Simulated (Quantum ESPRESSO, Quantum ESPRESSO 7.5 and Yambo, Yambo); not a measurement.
**Quasiparticle gap of HfS2 (1T monolayer) in Yambo**

How does a plane-wave GW calculation on HfS2 (1T monolayer) run from the first input to the gap?

Calculated with Quantum ESPRESSO 7.5 and Yambo 5.3.0; PBE and many-body steps on it, plane waves.

Most raw output is cut from this account.

## (1) Starting point

The cell holds 3 atoms: 1 Hf and 2 S. Cell: a = 4.079 Å, b = 4.079 Å, c = 16.000 Å, α = 90.0°, β = 90.0°, γ = 120.0°. It derives from  ([{'formula': 'HfS2', 'spacegroup': 164, 'source': 'prototype of the bulk crystal'}]). Vacuum lies along c.

The start is a generated structure, not a measured one. Spin-orbit coupling is left out unless a step names it.

## (2) Relaxation

This step: Quantum ESPRESSO 7.5; DFT, PBE, plane waves, norm-conserving pseudopotentials.

A relaxation at this level of theory: leftover forces would pass straight into the levels.

The input, pw.in:

```
&control
  calculation = 'vc-relax'
  prefix = 'x'
  outdir = 'o'
  pseudo_dir = 'pseudo'
  forc_conv_thr = 4e-4
  nstep = 60
/
&system
  ibrav = 0
  nat = 3
  ntyp = 2
  ecutwfc = 66.69999999999999
  nbnd = 17
  force_symmorphic = .true.
  occupations = 'smearing'
  smearing = 'fd'
  degauss = 0.002
/
&electrons
  conv_thr = 1e-9
  electron_maxstep = 80
  mixing_beta = 0.5
/
&ions
/
&cell
  press_conv_thr = 0.3
  cell_dofree = '2Dxy'
/
ATOMIC_SPECIES
  Hf 178.49 Hf.upf
  S 32.06 S.upf
CELL_PARAMETERS angstrom
  4.0792851200 -0.0000000000 0.0000000000
  -2.0396425600 3.5327645432 0.0000000000
  0.0000000000 0.0000000000 16.0000000000
ATOMIC_POSITIONS crystal
  Hf 0.0000000000 0.0000000000 0.5000000000
  S 0.3333333333 0.6666666667 0.6035980419
  S 0.6666666667 0.3333333333 0.3964019581
K_POINTS automatic
  6 6 1 0 0 0
```

The run is started by

```console
> OMP_NUM_THREADS=1 mpirun -n 16 pw.x -nk 8 -in pw.in > pw.out
```

Elapsed: 62 s, on 16 MPI ranks of Intel Xeon 6975P-C (Granite Rapids), shared host; peak memory 1.5 GiB; 12 min of CPU time.

Step by step:

```tsv
step	energy less that of the first step (eV)	largest force (eV/Å)	volume (Å³)
1	0.0000	2.7687	230.58
2	-0.5259	2.4142	225.15
3	-1.0431	1.9335	218.92
4	-1.6405	0.9865	209.00
5	-1.8789	0.8830	194.43
6	-1.9138	0.2950	197.32
7	-1.9255	0.2689	196.32
8	-1.9373	0.2436	195.22
9	-1.9527	0.2077	193.57
10	-1.9712	0.1513	191.12
11	-1.9879	0.0619	187.47
12	-1.9913	0.0061	184.81
13	-1.9913	0.0002	184.99
14	-1.9909	0.0001	184.99
```

```tsv
cell as run	before	after	change
a (Å)	4.079	3.654	-10.4 %
b (Å)	4.079	3.654	-10.4 %
```

The atoms that moved most (Å, along periodic axes as changes of fractional coordinates times the final cell, across vacuum about the mean position):

```tsv
atom	dx	dy	dz	length
S2	0.000	0.000	-0.215	0.215
S3	0.000	0.000	0.215	0.215
```

The relaxed structure:

```xyz
3
Lattice="3.6538 0.0000 0.0000 -1.8269 3.1643 0.0000 0.0000 0.0000 16.0000" Properties=species:S:1:pos:R:3
Hf    0.0000    0.0000    8.0000
S     0.0000    2.1095    9.4429
S     1.8269    1.0548    6.5571
```

## (3) Ground state

The ground-state density comes first.

The input, pw.in:

```
&control
  calculation = 'scf'
  prefix = 'x'
  outdir = 'o'
  pseudo_dir = 'pseudo'
  tprnfor = .true.
  tstress = .true.
/
&system
  ibrav = 0
  nat = 3
  ntyp = 2
  ecutwfc = 50.0
  nbnd = 17
  force_symmorphic = .true.
/
&electrons
  conv_thr = 1e-10
  electron_maxstep = 80
  mixing_beta = 0.5
/
ATOMIC_SPECIES
  Hf 178.49 Hf.upf
  S 32.06 S.upf
CELL_PARAMETERS angstrom
  3.6538056878 0.0000000000 0.0000000000
  -1.8269028439 3.1642885461 0.0000000000
  0.0000000000 0.0000000000 16.0000000000
ATOMIC_POSITIONS crystal
  Hf 0.0000000000 0.0000000000 0.5000000000
  S 0.3333333333 0.6666666667 0.5901837050
  S 0.6666666667 0.3333333333 0.4098162950
K_POINTS automatic
  9 9 1 0 0 0
```

Elapsed: 4.8 s, on 16 MPI ranks; peak memory 1.1 GiB.

This step gave:

```
total energy               : -2140.4697 eV
gap                        : 1.365 eV
k of the valence top       : 0, 0, 0
k of the conduction bottom : 0, 0.4444, 0
least direct gap           : 2.103 eV
pressure                   : -0.097 GPa
```

The gap is indirect, with the least direct gap 0.74 eV higher.

## (4) Bands along the symmetry lines

The cheap functional maps the bands first; the places of the edges decide which points the dearer methods must see.

The input, pw.in:

```
&control
  calculation = 'bands'
  prefix = 'x'
  outdir = 'o'
  pseudo_dir = 'pseudo'
/
&system
  ibrav = 0
  nat = 3
  ntyp = 2
  ecutwfc = 50.0
  nbnd = 18
  force_symmorphic = .true.
/
&electrons
  conv_thr = 1e-9
  electron_maxstep = 80
  diago_full_acc = .true.
  diago_thr_init = 5e-6
/
ATOMIC_SPECIES
  Hf 178.49 Hf.upf
  S 32.06 S.upf
CELL_PARAMETERS angstrom
  3.6538056878 0.0000000000 0.0000000000
  -1.8269028439 3.1642885461 0.0000000000
  0.0000000000 0.0000000000 16.0000000000
ATOMIC_POSITIONS crystal
  Hf 0.0000000000 0.0000000000 0.5000000000
  S 0.3333333333 0.6666666667 0.5901837050
  S 0.6666666667 0.3333333333 0.4098162950
K_POINTS crystal
  25
  0.00000000 0.00000000 0.00000000 1
  0.06250000 0.00000000 0.00000000 1
  0.12500000 0.00000000 0.00000000 1
  0.18750000 0.00000000 0.00000000 1
  0.25000000 0.00000000 0.00000000 1
  0.31250000 0.00000000 0.00000000 1
  0.37500000 0.00000000 0.00000000 1
  0.43750000 0.00000000 0.00000000 1
  0.50000000 0.00000000 0.00000000 1
  0.47916667 0.04166667 0.00000000 1
  0.45833333 0.08333333 0.00000000 1
  0.43750000 0.12500000 0.00000000 1
  0.41666666 0.16666666 0.00000000 1
  0.39583333 0.20833333 0.00000000 1
  0.37500000 0.25000000 0.00000000 1
  0.35416666 0.29166666 0.00000000 1
  0.33333333 0.33333333 0.00000000 1
  0.29166666 0.29166666 0.00000000 1
  0.25000000 0.25000000 0.00000000 1
  0.20833333 0.20833333 0.00000000 1
  0.16666666 0.16666666 0.00000000 1
  0.12500000 0.12500000 0.00000000 1
  0.08333333 0.08333333 0.00000000 1
  0.04166667 0.04166667 0.00000000 1
  0.00000000 0.00000000 0.00000000 1
```

The run is started by

```console
> OMP_NUM_THREADS=1 mpirun -n 16 pw.x -nk 16 -in pw.in > pw.out
```

It took 4.4 s on 16 MPI ranks; peak memory 1.3 GiB.

Numbers from this step:

| Item | Value |
| --- | --- |
| gap | 1.346 eV |
| k of the valence top | 0, 0, 0 |
| k of the conduction bottom | 0.5, 0, 0 |
| least direct gap | 2.103 eV |

The gap is 1.346 eV, −0.019 eV from the run before at this level.

Electronic bands along the path, in eV, zero at the top of the highest filled band:

```tsv
point	band 9	band 10	band 11	band 12	band 13	band 14	band 15	band 16
Γ	-2.59	-0.82	0.00	0.00	2.10	2.10	2.86	5.32
halfway	-2.34	-2.32	-0.87	-0.48	1.73	3.35	3.72	5.05
M	-2.36	-2.20	-1.23	-1.05	1.35	4.11	4.15	6.25
halfway	-2.34	-2.16	-1.83	-1.31	2.16	3.85	3.94	5.64
K	-3.35	-1.79	-1.79	-1.72	2.81	3.66	3.66	5.93
halfway	-2.64	-2.08	-1.51	-0.52	2.46	2.70	4.13	5.05
Γ	-2.59	-0.82	0.00	0.00	2.10	2.10	2.86	5.32
```

## (5) Empty states on the mesh, 6×6×1 mesh, 138 bands

The sums over transitions need many empty states on a uniform mesh; this step solves for them.

The input, pw.in:

```
&control
  calculation = 'nscf'
  prefix = 'x'
  outdir = 'o'
  pseudo_dir = 'pseudo'
/
&system
  ibrav = 0
  nat = 3
  ntyp = 2
  ecutwfc = 50.0
  nbnd = 138
  force_symmorphic = .true.
/
&electrons
  conv_thr = 1e-9
  electron_maxstep = 80
  diago_full_acc = .true.
  diago_thr_init = 5e-6
/
ATOMIC_SPECIES
  Hf 178.49 Hf.upf
  S 32.06 S.upf
CELL_PARAMETERS angstrom
  3.6538056878 0.0000000000 0.0000000000
  -1.8269028439 3.1642885461 0.0000000000
  0.0000000000 0.0000000000 16.0000000000
ATOMIC_POSITIONS crystal
  Hf 0.0000000000 0.0000000000 0.5000000000
  S 0.3333333333 0.6666666667 0.5901837050
  S 0.6666666667 0.3333333333 0.4098162950
K_POINTS automatic
  6 6 1 0 0 0
```

The run is started by

```console
> OMP_NUM_THREADS=1 mpirun -n 16 pw.x -nk 4 -in pw.in > pw.out
```

The job ended after 6.8 s (16 MPI ranks; peak memory 1.2 GiB).

Numbers from this step:

| Property | Result |
| --- | --- |
| gap | 1.346 eV |
| k of the valence top | 0, 0, 0 |
| k of the conduction bottom | 0, -0.5, 0 |
| least direct gap | 2.103 eV |
| k points computed | 7 |
| lowest point of the top converged band, above the valence top | 43.94 eV |

On this mesh the gap is 1.346 eV.

## (6) Conversion and set-up

This step: Yambo 5.3.0; conversion and set-up on PBE, plane waves, norm-conserving pseudopotentials.

The states are converted to the many-body program's format and the q mesh is built.

The run is started by

```console
> (cd o/x.save; p2y > p2y.log; mv SAVE ../..); yambo > setup.log
```

## (7) Screening and self-energy, 6×6×1 mesh, 138 bands, screening to 129.3 eV

Now the one-shot GW correction: screening in the RPA, then the self-energy of the levels asked for.

This step: G0W0 on PBE, plane waves, norm-conserving pseudopotentials.

The input, gw1.in:

```
HF_and_locXC
gw0
dyson
ppa
em1d
rim_cut
rim_w
RandQpts= 3000000
RandGvec= 100 RL
CUTGeo= "slab z"
RandGvecW= 9 RL
EXXRLvcs= 50 Ry
VXCRLvcs= 200 Ry
Chimod= "HARTREE"
% BndsRnXp
 1 | 138 |
%
NGsBlkXp= 9.5 Ry
% LongDrXp
 1 | 1 | 0 |
%
% GbndRnge
 1 | 138 |
%
DysSolver= "n"
ExtendOut
PPAPntXp= 27.21138 eV
% QPkrange
 1 | 1 | 11 | 14 |
 4 | 4 | 11 | 14 |
%
```

The run is started by

```console
> OMP_NUM_THREADS=2 mpirun -n 8 yambo -F gw1.in -J gw1 -C gw1 > gw1.log
```

Numbers from this step:

| Item | Value |
| --- | --- |
| G0W0 gap on the points computed | 2.995 eV |
| starting gap on the mesh | 1.346 eV |
| k of the valence top | 0, 0, 0 |
| k of the conduction bottom | 0, -0.5, 0 |
| least direct G0W0 gap on the computed points | 3.994 eV |
| Z at the valence top | 0.7571 |
| Z at the conduction bottom | 0.7723 |

The gap on the mesh goes from 1.35 eV to 2.99 eV, a correction of +1.65 eV.

Limits: finite bands, cutoff and mesh; no spin-orbit coupling. v1 is the top filled band, c1 the lowest empty one. Levels before and after the correction, in eV, zero at the valence-band top of each column:

```tsv
	conduction bottom	valence top
Kohn-Sham	1.35	0.00
G0W0	2.99	0.00
```

```tsv
	level	energy (eV)
Kohn-Sham	Γ v2-v1	0.000
Kohn-Sham	Γ c1-c2	2.103
Kohn-Sham	(0 -0.5 0) v2	-1.228
Kohn-Sham	(0 -0.5 0) v1	-1.046
Kohn-Sham	(0 -0.5 0) c1	1.346
Kohn-Sham	(0 -0.5 0) c2	4.109
G0W0	Γ v2-v1	0.000
G0W0	Γ c1-c2	3.994
G0W0	(0 -0.5 0) v2	-1.394
G0W0	(0 -0.5 0) v1	-1.153
G0W0	(0 -0.5 0) c1	2.995
G0W0	(0 -0.5 0) c2	6.234
```

## (8) Where the time went

Times are wall times on the hardware named with each run, good to a factor of about two.

```tsv
step	time	memory (GiB)
relaxation	62 s	1.5
ground state	4.8 s	1.1
bands along the symmetry lines	4.4 s	1.3
empty states on the mesh	6.8 s	1.2
```

## (9) Results

```json
{
 "PBE gap": "1.35 eV, indirect",
 "G0W0 gap on the mesh": "2.99 eV",
 "GW settings": "6×6×1 mesh, 138 bands, screening to 129.3 eV, Godby-Needs plasmon pole",
 "known limits": "not at the basis limit; no spin-orbit coupling"
}
```

What this shows: G0W0 moves the gap on the mesh from 1.35 eV to 2.99 eV (+1.65 eV), with Z of 0.76 and 0.77 at the edges. Only 2 of the mesh's irreducible points were corrected, so a valley elsewhere could overtake. The dearest step here is «screening and self-energy». Bands and cutoff are finite, so the gap is not at the basis limit. The miss can reach some tenths of an eV and take either sign; the mesh is an error of its own. In the G0W0 run levels were corrected at 2 k points alone, so a gap called «on the mesh» is the least over those, and an edge elsewhere would be missed. The many-body steps are scalar-relativistic: spin-orbit coupling is not in them.

[Paths, hosts, dates, memory and timing lines, banners, echoed tables and standing remarks are left out of the program output.]

[Logs are printed without paths, hosts, clocks, repeated set-up lines and the standing remarks that a program may print on its own settings, such as how far it seeks lower states.]

[Runs of the session that timed out or met a known fault of the program may be left out.]

[Hosts, paths, dates, database ids (printed as entryN), source tags and the programs' standing remarks are cut or masked in the printed files.]
